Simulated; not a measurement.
# Zn-Ag-Ag-Zn stack of (111) layers: phonon-mediated transition temperature, part 2 of 2

Wanted: λ, ω_log and Tc of Zn-Ag-Ag-Zn stack of (111) layers. The cell shown first is a relaxed one, from steps not shown here.

DFT PBEsol, scalar-relativistic, plane waves, PAW; PAW set soft_1.

So far, coupling constant λ: step 2 (coupling and resistivity: q 3×3×1, k 9×9×1, scattering …) 0.514. Also log mean phonon energy ħω_log (meV): step 2 7.38.

**3. Electron–phonon run: scattering mesh 24×24×1**

The next rung changes the scattering mesh, which samples the Fermi surface.

The input, input.yaml:

```yaml
crystal:
  lattice:
    - [2.7291658354, -2.7242e-06, 0.0]
    - [-1.3645805585, 2.3635283067, 0.0]
    - [0.0, 0.0, 37.9681770654]
  atoms:
    - { symbol: Zn, position: [0.0, 0.0, 0.1430079887] }
    - { symbol: Ag, position: [0.3333333333, 0.6666666667, 0.2054453083] }
    - { symbol: Ag, position: [0.6666666667, 0.3333333333, 0.2708506689] }
    - { symbol: Zn, position: [0.0, 0.0, 0.3332879885] }
  periodic: [true, true, false]
kpoints:
  mp_grid: { grid: [9, 9, 1] }
hamiltonian:
  xc: pbesol
  pseudopotentials: { kind: paw, paw: { folder: soft_1 }, xc_functional: pbe }
scf:
  occupations: { method: methfessel_paxton, width: 0.2 }
output:
  eigenvalues: true
phonons:
  method: dfpt
  qmesh: [3, 3, 1]
  temperatures: { t_max: 1000, t_step: 50 }
  qpath:
    path:
      - [0.0, 0.0, 0.0]
      - [0.5, 0.0, 0.0]
      - [0.33333333, 0.33333333, 0.0]
      - [0.0, 0.0, 0.0]
    npoints: 10
  electrical_resistivity:
    mesh: [24, 24, 1]
    temperatures: [20.0, 50.0, 77.0, 100.0, 150.0, 200.0, 300.0, 400.0, 600.0, 800.0]
  superconductivity: { mesh: [24, 24, 1] }
```

Started as:

```console
$ dft run input.yaml --threads 4 --pin off --max-ram 12288MiB --backend cpu --events-out ev --progress --plain --runs-dir out
```

Numbers of over 12 decimals in the logs are rounded to 6 here.

Log:

```text
[...]
Crystal: 4 atoms, lattice volume = 244.912 Å³
Basis set: ecut = 420 eV, 4825 PW (Γ), exchange–correlation on 40×40×512 points (8 copies of the dense FFT grid, shifted against one another)
Bands: 38, of which v1, the nominal top of the filled ones, is band 31 counted from 1 (30 counted from 0)
Symmetry: 12 space group operations
k-points: 12 of 81 (irreducible under 6 space group operations, time reversal used)
[...]
SCF iter   1: F=—  HF=-21606.530282 eV  |F-HF|=—  |Δ(HF+E_count)|=         —  Δρ=3.66e-2  dr2=3.30e0  ethr=3.10e-3  ⟨swp⟩=17.2  Hψ=3758  notcnv=0
[...]
SCF iter  16: F=-21605.591995 eV  HF=-21605.591995 eV  |F-HF|=1.75e-10  |Δ(HF+E_count)|=  2.29e-10  S|Δr|=    0.00e0  Δρ=1.61e-8  dr2=1.39e-12  ethr=1.00e-12  ⟨swp⟩=8.8  Hψ=3049  notcnv=0
SCF 1 converged in 16 iterations: F = -21605.591995 eV  dr2 = 1.39e-12
[...]
NSCF: frozen V_eff on 12 k-points
[...]
k-points: 12 of 81
SCF iter   1: F=—  HF=-21606.530282 eV  |F-HF|=—  |Δ(HF+E_count)|=         —  Δρ=3.66e-2  dr2=3.30e0  ethr=3.10e-3  ⟨swp⟩=17.2  Hψ=3758  notcnv=0
[...]
SCF iter  16: F=-21605.591995 eV  HF=-21605.591995 eV  |F-HF|=1.75e-10  |Δ(HF+E_count)|=  4.00e-11  S|Δr|=    0.00e0  Δρ=1.60e-8  dr2=1.30e-12  ethr=1.00e-12  ⟨swp⟩=2.9  Hψ=1359  notcnv=0
SCF 2 converged in 16 iterations: F = -21605.591995 eV  dr2 = 1.30e-12
[...]
SCF converged after 16 iterations
[...]
Free energy (F): -21605.591995 eV
[...]
Internal energy: -21605.590582 eV  (E = F + TS)
E sigma→0 (E₀):  -21605.591642 eV
Entropy (-TS):   -0.001413 eV (-0.353 meV/atom)
Fermi energy:    -4.761518 eV
[...]
--- Band table (eV; the first three rows and the last of 12) ---
  k-point 0: bands = [... 27 lower, -8.2336, -8.2336, -7.8801, -7.8801, -7.1232, -5.7477, -1.3847 (-1.3848°), -0.5001 (-0.5050°), ... 3 higher]
  k-point 1: bands = [... 27 lower, -8.4610, -8.3072, -7.9949, -7.8926, -6.7110, -5.0161, -1.1445 (-1.1446°), -0.1559 (-0.1610°), ... 3 higher]
  k-point 2: bands = [... 27 lower, -8.6519, -8.3984, -7.9360, -7.6811, -5.7291, -3.4574, -0.3970 (-0.3970°), 0.8655 (0.8598°), ... 3 higher]
  k-point 11: bands = [... 27 lower, -8.1945, -2.5220, -2.5220, -2.3985, -2.3166, -2.3166, -2.0516, 0.5495, ... 3 higher]
  ° read free of the cell's end (the report's vacuum.weakly_bound_levels)
[...]
ASR residual: 1.562e-5 → 0.000e0 eV/Å²; symmetrization residual: 3.726e-7 eV/Å²
[...]
ASR residual per site (eV/Å²): 1.56e-5 1.03e-5 1.07e-5 1.56e-5
[...]
--- Phonons (arbitrary-q DFPT): 3 irreducible q on the 3×3×1 mesh ---
[...]
interpolated dispersion: 31 rows × 12 modes
[...]
--- Electrical resistivity: potentials and phonons of a 3×3×1 supercell ---
[...]
at the Fermi level of each mesh (of a tensor half of its trace):
[...]
24×24×1                     0.6146              4.6258    0.5079    0.4010           7.845
        12×12×1                     0.6829              4.7380    0.5741    0.4706           7.946
          6×6×1                     0.4999              3.9052    0.3821    0.3081           8.515
  resistivity on the deck's mesh, µΩ·cm:
[...]
20.00     2.2504e-1              no     2.2504e-1     2.2504e-1      0.0000e0       3.0100e-1         3.4647e-1
     50.00      2.2084e0              no      2.2084e0      2.2084e0      0.0000e0        2.4023e0          2.8115e0
     77.00      4.4750e0              no      4.4750e0      4.4750e0      0.0000e0        4.6794e0          5.5984e0
    100.00      6.3849e0              no      6.3849e0      6.3849e0      0.0000e0        6.6061e0          7.9392e0
    150.00      1.0432e1              no      1.0432e1      1.0432e1      0.0000e0        1.0744e1          1.2889e1
    200.00      1.4440e1              no      1.4440e1      1.4440e1      0.0000e0        1.4866e1          1.7777e1
    300.00      2.2429e1              no      2.2429e1      2.2429e1      0.0000e0        2.3095e1          2.7504e1
    400.00      3.0388e1              no      3.0388e1      3.0388e1      0.0000e0        3.1348e1          3.7185e1
    600.00      4.6349e1              no      4.6349e1      4.6349e1      0.0000e0        4.8068e1          5.6595e1
    800.00      6.2109e1              no      6.2109e1      6.2109e1      0.0000e0        6.4738e1          7.5806e1
  sheet resistance at 20 K: 0.5927 Ω
[...]
sheet resistance at 50 K: 5.817 Ω
[...]
sheet resistance at 77 K: 11.79 Ω
[...]
sheet resistance at 100 K: 16.82 Ω
[...]
sheet resistance at 150 K: 27.47 Ω
[...]
sheet resistance at 200 K: 38.03 Ω
[...]
sheet resistance at 300 K: 59.07 Ω
[...]
sheet resistance at 400 K: 80.04 Ω
[...]
sheet resistance at 600 K: 122.1 Ω
[...]
sheet resistance at 800 K: 163.6 Ω
[...]
vibrations of 9 cells: unjudged by the run; compare a larger repeat
[...]
--- Superconductivity: potentials and phonons of a 3×3×1 supercell ---
           mesh         λ    ħω_log (meV)  μ* declared at (meV)
        24×24×1    0.5079           7.845               10.689
        12×12×1    0.5741           7.946               10.734
          6×6×1    0.3821           8.515               10.785
  λ by the species' shares of the modes' patterns: Zn 0.3008, Ag 0.2072
[...]
0.08      1.545         1.587         1.397         1.394         1.500         1.499          1.499
      0.10      1.177         1.206         1.019         1.019         1.112         1.113          1.113
      0.12      0.861         0.880         0.714         0.717         0.796         0.798          0.798
      0.13      0.723         0.738         0.588         0.591         0.663         0.667          0.666
      0.14      0.598         0.611         0.477         0.481         0.546         0.551          0.549
      0.16      0.390         0.397         0.300         0.306         0.357         0.362          0.361
      0.20      0.126         0.128    none_found    none_found         0.126         0.131          0.130
  none_found: no transition down to 0.1 K
[...]
vibrations of 9 cells: unjudged by the run; compare a larger repeat
[...]
```

Elapsed: 9.7 min, on 4 threads of Arm Neoverse V1, shared host; peak memory 3 GiB; 37 min of CPU time.

This step gave:

```
sheet resistance 300K                : 59.07 Ω/square, mean in the plane
resistivity at 300 K                 : 22.43 μΩ cm, mean of the axes, of the whole cell with its vacuum
coupling constant λ                  : 0.5079
density of states at the Fermi level : 0.6146 states/eV a spin and cell
log mean phonon energy ħω_log        : 7.845 meV
transport coupling constant λ_tr     : 0.401, 0.401, 0 (xx, yy, zz)
Drude plasma energy                  : 4.626, 4.626, 0 eV (xx, yy, zz), of the whole cell with its vacuum
second-moment phonon energy ħω₂      : 10.69 meV
```

An empty cell: under 1 mK by a formula, or no transition down to the floor of the Eliashberg search. Transition temperatures:

```tsv
μ*	McMillan Tc (K)	Allen–Dynes Tc (K)	isotropic Fermi-surface Tc (K)	isotropic full bandwidth Tc (K)	anisotropic Fermi-surface Tc (K)	anisotropic full bandwidth Tc (K)	anisotropic narrow window Tc (K)
0.08	1.54	1.59	1.4	1.39	1.5	1.5	1.5
0.1	1.18	1.21	1.02	1.02	1.11	1.11	1.11
0.12	0.861	0.88	0.714	0.717	0.796	0.798	0.798
0.13	0.723	0.738	0.588	0.591	0.663	0.667	0.666
0.14	0.598	0.611	0.477	0.481	0.546	0.551	0.549
0.16	0.39	0.397	0.3	0.306	0.357	0.362	0.361
0.2	0.126	0.128	-	-	0.126	0.131	0.13
```

For the coupling constant λ, step 2 gave 0.514; this run, with scattering mesh 24×24×1, gives 0.508.

**4. Coupling and resistivity: q 3×3×1, k 12×12×1, scattering 24×24×1**

The next rung changes the k mesh of the density and its response.

input.yaml: that of step 3 with these lines changed.

```diff
@@ -12,3 +12,3 @@
 kpoints:
-  mp_grid: { grid: [9, 9, 1] }
+  mp_grid: { grid: [12, 12, 1] }
 hamiltonian:
```

The mesh is denser.

Log:

```text
[...]
Crystal: 4 atoms, lattice volume = 244.912 Å³
Basis set: ecut = 420 eV, 4825 PW (Γ), exchange–correlation on 40×40×512 points (8 copies of the dense FFT grid, shifted against one another)
Bands: 38, of which v1, the nominal top of the filled ones, is band 31 counted from 1 (30 counted from 0)
Symmetry: 12 space group operations
k-points: 19 of 144 (irreducible under 6 space group operations, time reversal used)
[...]
SCF iter   1: F=—  HF=-21606.590031 eV  |F-HF|=—  |Δ(HF+E_count)|=         —  Δρ=3.67e-2  dr2=3.26e0  ethr=3.10e-3  ⟨swp⟩=17.8  Hψ=6066  notcnv=0
[...]
SCF iter  14: F=-21605.656052 eV  HF=-21605.656052 eV  |F-HF|=3.86e-10  |Δ(HF+E_count)|=  4.15e-10  S|Δr|=    0.00e0  Δρ=1.82e-8  dr2=1.10e-12  ethr=1.00e-12  ⟨swp⟩=22.5  Hψ=6247  notcnv=0
SCF 1 converged in 14 iterations: F = -21605.656052 eV  dr2 = 1.10e-12
[...]
k-points: 19 of 144
SCF iter   1: F=—  HF=-21606.590031 eV  |F-HF|=—  |Δ(HF+E_count)|=         —  Δρ=3.67e-2  dr2=3.26e0  ethr=3.10e-3  ⟨swp⟩=17.8  Hψ=6066  notcnv=0
[...]
SCF iter  14: F=-21605.656052 eV  HF=-21605.656052 eV  |F-HF|=3.53e-10  |Δ(HF+E_count)|=  4.40e-10  S|Δr|=    0.00e0  Δρ=1.83e-8  dr2=1.10e-12  ethr=1.00e-12  ⟨swp⟩=3.8  Hψ=2106  notcnv=0
SCF 2 converged in 14 iterations: F = -21605.656052 eV  dr2 = 1.10e-12
[...]
SCF converged after 14 iterations
[...]
Free energy (F): -21605.656052 eV
[...]
Internal energy: -21605.649060 eV  (E = F + TS)
E sigma→0 (E₀):  -21605.654304 eV
Entropy (-TS):   -0.006992 eV (-1.748 meV/atom)
Fermi energy:    -4.558656 eV
[...]
--- Band table (eV; the first three rows and the last of 19) ---
  k-point 0: bands = [... 27 lower, -8.4109, -8.4109, -8.0560, -8.0560, -7.2400, -5.8685, -1.4791 (-1.4791°), -0.5352 (-0.5393°), ... 3 higher]
  k-point 1: bands = [... 27 lower, -8.5517, -8.4544, -8.1402, -8.0625, -7.0001, -5.4349, -1.3459 (-1.3460°), -0.3415 (-0.3458°), ... 3 higher]
  k-point 2: bands = [... 27 lower, -8.7909, -8.5546, -8.0873, -8.0834, -6.4045, -4.4280, -0.9371 (-0.9371°), 0.2363 (0.2317°), ... 3 higher]
  k-point 18: bands = [... 27 lower, -8.3639, -2.6631, -2.6631, -2.5441, -2.4636, -2.4636, -2.1887, 0.4025, ... 3 higher]
  ° read free of the cell's end (the report's vacuum.weakly_bound_levels)
[...]
ASR residual: 1.628e-5 → 0.000e0 eV/Å²; symmetrization residual: 3.050e-7 eV/Å²
[...]
ASR residual per site (eV/Å²): 1.63e-5 1.48e-5 1.49e-5 1.61e-5
[...]
--- Phonons (arbitrary-q DFPT): 3 irreducible q on the 3×3×1 mesh ---
[...]
interpolated dispersion: 31 rows × 12 modes
[...]
--- Electrical resistivity: potentials and phonons of a 3×3×1 supercell ---
[...]
at the Fermi level of each mesh (of a tensor half of its trace):
[...]
24×24×1                     0.6121              4.6142    0.5594    0.4383           8.592
        12×12×1                     0.6818              4.7243    0.6363    0.5120           8.632
          6×6×1                    32.2790              3.9192   40.1984   28.3387           8.395
  resistivity on the deck's mesh, µΩ·cm:
[...]
20.00     2.2660e-1              no     2.2660e-1     2.2660e-1      0.0000e0       3.0149e-1         3.1589e-1
     50.00      2.4527e0              no      2.4527e0      2.4527e0      0.0000e0        2.6615e0          3.1474e0
     77.00      4.9582e0              no      4.9582e0      4.9582e0      0.0000e0        5.1759e0          6.2855e0
    100.00      7.0518e0              no      7.0518e0      7.0518e0      0.0000e0        7.2867e0          8.8900e0
    150.00      1.1472e1              no      1.1472e1      1.1472e1      0.0000e0        1.1801e1          1.4373e1
    200.00      1.5849e1              no      1.5849e1      1.5849e1      0.0000e0        1.6300e1          1.9789e1
    300.00      2.4603e1              no      2.4603e1      2.4603e1      0.0000e0        2.5301e1          3.0605e1
    400.00      3.3352e1              no      3.3352e1      3.3352e1      0.0000e0        3.4312e1          4.1397e1
    600.00      5.0873e1              no      5.0873e1      5.0873e1      0.0000e0        5.2462e1          6.3014e1
    800.00      6.8167e1              no      6.8167e1      6.8167e1      0.0000e0        7.0536e1          8.4389e1
  sheet resistance at 20 K: 0.5968 Ω
[...]
sheet resistance at 50 K: 6.460 Ω
[...]
sheet resistance at 77 K: 13.06 Ω
[...]
sheet resistance at 100 K: 18.57 Ω
[...]
sheet resistance at 150 K: 30.22 Ω
[...]
sheet resistance at 200 K: 41.74 Ω
[...]
sheet resistance at 300 K: 64.80 Ω
[...]
sheet resistance at 400 K: 87.84 Ω
[...]
sheet resistance at 600 K: 134.0 Ω
[...]
sheet resistance at 800 K: 179.5 Ω
[...]
vibrations of 9 cells: unjudged by the run; compare a larger repeat
[...]
--- Superconductivity: potentials and phonons of a 3×3×1 supercell ---
           mesh         λ    ħω_log (meV)  μ* declared at (meV)
        24×24×1    0.5594           8.592               10.441
        12×12×1    0.6363           8.632               10.419
          6×6×1   40.1984           8.395               10.884
  λ by the species' shares of the modes' patterns: Zn 0.3480, Ag 0.2114
[...]
0.08      2.291         2.360         2.175         2.169         2.327         2.317          2.321
      0.10      1.825         1.874         1.680         1.678         1.825         1.819          1.821
      0.12      1.409         1.444         1.258         1.260         1.393         1.392          1.392
      0.13      1.221         1.250         1.074         1.078         1.204         1.205          1.203
      0.14      1.048         1.071         0.909         0.914         1.032         1.035          1.032
      0.16      0.744         0.759         0.628         0.637         0.737         0.744          0.740
      0.20      0.310         0.315         0.253         0.264         0.330         0.340          0.334
[...]
vibrations of 9 cells: unjudged by the run; compare a larger repeat
[...]
```

The job ended after 15 min (4 threads; peak memory 3 GiB; 59 min of CPU time).

Numbers from this step:

| Item | Value |
| --- | --- |
| zero point energy | 0.08016 eV/cell |
| highest frequency, solved or plainly interpolated | 225.6 cm⁻¹ |
| sheet resistance 300K | 64.8 Ω/square, mean in the plane |
| resistivity at 300 K | 24.6 μΩ cm, mean of the axes, of the whole cell with its vacuum |
| coupling constant λ | 0.5594 |
| density of states at the Fermi level | 0.6121 states/eV a spin and cell |
| log mean phonon energy ħω_log | 8.592 meV |
| transport coupling constant λ_tr | 0.4383, 0.4383, 0 (xx, yy, zz) |
| Drude plasma energy | 4.614, 4.614, 0 eV (xx, yy, zz), of the whole cell with its vacuum |
| second-moment phonon energy ħω₂ | 10.44 meV |

Transition temperatures:

```tsv
μ*	McMillan Tc (K)	Allen–Dynes Tc (K)	isotropic Fermi-surface Tc (K)	isotropic full bandwidth Tc (K)	anisotropic Fermi-surface Tc (K)	anisotropic full bandwidth Tc (K)	anisotropic narrow window Tc (K)
0.08	2.29	2.36	2.17	2.17	2.33	2.32	2.32
0.1	1.82	1.87	1.68	1.68	1.82	1.82	1.82
0.12	1.41	1.44	1.26	1.26	1.39	1.39	1.39
0.13	1.22	1.25	1.07	1.08	1.2	1.21	1.2
0.14	1.05	1.07	0.909	0.914	1.03	1.04	1.03
0.16	0.744	0.759	0.628	0.637	0.737	0.744	0.74
0.2	0.31	0.315	0.253	0.264	0.33	0.34	0.334
```

The Eliashberg function α²F has structure finer than the step of the table below, so its rows give means over 0.5 meV, whole bins alone (the curve runs from 0.109 to 27.9 meV). Peaks (meV: height): α²F 5.79: 0.455, 9.07: 0.47, 9.72: 0.766, 11.26: 0.412, 16.50: 0.280; α²F tr 5.79: 0.485, 9.72: 0.605, 11.26: 0.351, 16.50: 0.267.

Table of Eliashberg function α²F by phonon energy; means over each step:

```tsv
phonon energy (meV)	α²F	α²F tr
0.5	3.2e-4	1.5e-4
1.0	0.00178	4.5e-4
1.5	0.00545	9.1e-4
2.0	0.0115	0.00181
2.5	0.0194	0.00337
3.0	0.0285	0.00573
3.5	0.0380	0.00922
4.0	0.0398	0.0133
4.5	0.0349	0.0181
5.0	0.0380	0.0318
5.5	0.238	0.266
6.0	0.200	0.208
6.5	0.0353	0.0201
7.0	0.0575	0.0373
7.5	0.0830	0.0538
8.0	0.129	0.0806
8.5	0.249	0.152
9.0	0.418	0.259
9.5	0.462	0.361
10.0	0.623	0.483
10.5	0.374	0.310
11.0	0.301	0.260
11.5	0.203	0.164
12.0	0.109	0.0923
12.5	0.0733	0.0633
13.0	0.0510	0.0517
13.5	0.0499	0.0560
14.0	0.0672	0.0720
14.5	0.0848	0.0926
15.0	0.103	0.108
15.5	0.158	0.168
16.0	0.188	0.199
16.5	0.228	0.224
17.0	0.193	0.183
17.5	0.162	0.151
18.0	0.0586	0.0553
18.5	0.0147	0.0139
19.0	0.0130	0.0113
19.5	0.0117	0.00939
20.0	0.0110	0.00850
20.5	0.0109	0.00859
21.0	0.0108	0.00849
21.5	0.0103	0.00806
22.0	0.00959	0.00751
22.5	0.00824	0.00659
23.0	0.00680	0.00580
23.5	0.00641	0.00568
24.0	0.00780	0.00668
24.5	0.0123	0.00989
25.0	0.0216	0.0167
25.5	0.0266	0.0216
26.0	0.0186	0.0171
26.5	0.0163	0.0159
27.0	0.0140	0.0143
27.5	0.00979	0.0103
```

The Eliashberg function α²F has structure finer than the step of the table below, so its rows give means over 1 meV, whole bins alone (the curve runs from 0.109 to 27.9 meV). Peaks (meV: height): α²F 5.8: 0.455, 9.1: 0.47, 9.7: 0.766, 11.3: 0.412, 16.5: 0.280; Zn 9.7: 0.702, 16.5: 0.188; Ag 5.8: 0.367, 9.1: 0.127, 11.3: 0.126, 16.5: 0.0917.

Eliashberg function α²F against phonon energy; means over each step:

```tsv
phonon energy (meV)	α²F	Zn	Ag
1	0.00206	7.7e-4	0.00131
2	0.0118	0.00420	0.00757
3	0.0286	0.00998	0.0187
4	0.0390	0.0141	0.0250
5	0.0619	0.0172	0.0447
6	0.192	0.0441	0.148
7	0.0576	0.0331	0.0245
8	0.135	0.0898	0.0452
9	0.375	0.282	0.0927
10	0.557	0.505	0.0519
11	0.302	0.240	0.0625
12	0.107	0.0466	0.0601
13	0.0551	0.0261	0.0291
14	0.0671	0.0398	0.0273
15	0.108	0.0756	0.0329
16	0.199	0.145	0.0542
17	0.193	0.144	0.0491
18	0.0699	0.0466	0.0233
19	0.0131	2.3e-4	0.0129
20	0.0111	1.2e-4	0.0110
21	0.0107	1.0e-4	0.0106
22	0.00948	1.0e-4	0.00941
23	0.00695	1.0e-4	0.00687
24	0.00822	1.0e-4	0.00815
25	0.0215	1.3e-4	0.0214
26	0.0195	1.1e-4	0.0194
27	0.0138	9.6e-5	0.0138
```

Anisotropic full-bandwidth solution, weighted at the Fermi level. Gaps:

```tsv
mu*	T (K)	mean gap (meV)	5 % (meV)	95 % (meV)	mean Z
0.1	0.455	0.271	0.178	0.311	1.56
0.1	0.91	0.258	0.17	0.297	1.56
0.1	1.36	0.209	0.137	0.241	1.56
0.1	1.64	0.141	0.0924	0.163	1.57
0.13	0.301	0.177	0.109	0.205	1.56
0.13	0.603	0.168	0.103	0.196	1.56
0.13	0.904	0.136	0.0831	0.159	1.57
0.13	1.08	0.092	0.0561	0.108	1.57
0.16	0.186	0.108	0.0604	0.127	1.57
0.16	0.372	0.102	0.0574	0.121	1.57
0.16	0.558	0.0826	0.0461	0.0977	1.57
0.16	0.67	0.0558	0.0311	0.0662	1.57
```

Table of dTc/da2F by phonon energy:

```tsv
phonon energy (meV)	dTc/da2F (K/meV)
1	5.60
2	4.74
3	3.96
4	3.38
5	2.94
6	2.59
7	2.32
8	2.09
9	1.90
10	1.74
11	1.59
12	1.48
13	1.37
14	1.28
15	1.20
16	1.12
17	1.06
18	0.996
19	0.940
20	0.891
21	0.845
22	0.803
23	0.765
24	0.730
25	0.697
26	0.666
27	0.638
```

Share of the Fermi-level states against lambda of a state:

```tsv
lambda of a state	share of the Fermi-level states
0.388	0.0739
0.406	0.0061
0.424	0.0352
0.442	0
0.460	0.048
0.478	3.0e-4
0.496	5.0e-4
0.514	3.0e-4
0.532	0.0925
0.550	0.0983
0.568	0.115
0.586	0.141
0.604	0.154
0.622	0.187
0.640	0.0075
0.658	0.0389
0.676	4.0e-4
0.694	0
0.713	4.0e-4
0.731	0
0.749	1.0e-4
0.767	2.0e-4
0.785	1.0e-4
0.803	0
```

Against step 3 (now k-mesh 12×12×1), the coupling constant λ goes from 0.508 to 0.559 (+10 %), the free energy moves by -16.0 meV an atom and the sheet resistance 300K goes from 59.1 Ω/square, mean in the plane to 64.8 Ω/square, mean in the plane. The coupling constant λ is not yet settled against the k-mesh.

**5. Outcome**

```yaml
meshes: q 3×3×1, k 12×12×1, scattering 24×24×1
coupling_constant_lambda: 0.559
log_mean_phonon_energy_omega_log: 8.59 meV
allen_dynes_tc_at_mu_star_0p1: 1.87 K
allen_dynes_tc_at_mu_star_0p13: 1.25 K
anisotropic_eliashberg_tc_at_mu_star_0p1: 1.82 K
anisotropic_eliashberg_tc_at_mu_star_0p13: 1.21 K
```

In words: In the last run (PBEsol, q 3×3×1, k 12×12×1, scattering 24×24×1), with λ = 0.56 and ħω_log = 8.59 meV, Tc at μ* = 0.13 is 1.2 K by McMillan's formula, 1.2 K by Allen and Dynes's and 1.2 K by the anisotropic Eliashberg equations. Raising μ* from 0.10 to 0.16 lowers the Allen–Dynes value from 1.9 to 0.76 K. The mean gap at a quarter of Tc gives 2Δ/k_B Tc = 3.40, against 3.53 in weak-coupling theory. The gap spreads from 0.11 to 0.20 meV over nine tenths of the Fermi surface. By the run's own test λ is not converged in the fine mesh: it moves by 14 % between the two finest, and by up to 32 % in the other runs. The run's transport test calls it not converged in the mesh; ρ(300 K) moves by 10 % in the component that moves most. In 1 of the runs shown, the last among them, the self-energy step met imaginary modes and the program fell back to plain Fourier phonons, a sign of a lattice near an instability that the q mesh may not hold. Over the runs, λ takes the values 0.514, 0.508 and 0.559, in the order shown. The structure is a hand-built model. μ* is a typed number, phonons are harmonic, and spin fluctuations are left out; at μ* = 0.13 McMillan's formula turns 1 % in λ into about 4.1 % in Tc.

[Logs are printed without paths, hosts, clocks, repeated set-up lines and the standing remarks that a program may print on its own settings, such as how far it seeks lower states.]

[Hosts, paths, dates, database ids (printed as entryN), source tags and the programs' standing remarks are cut or masked in the printed files.]
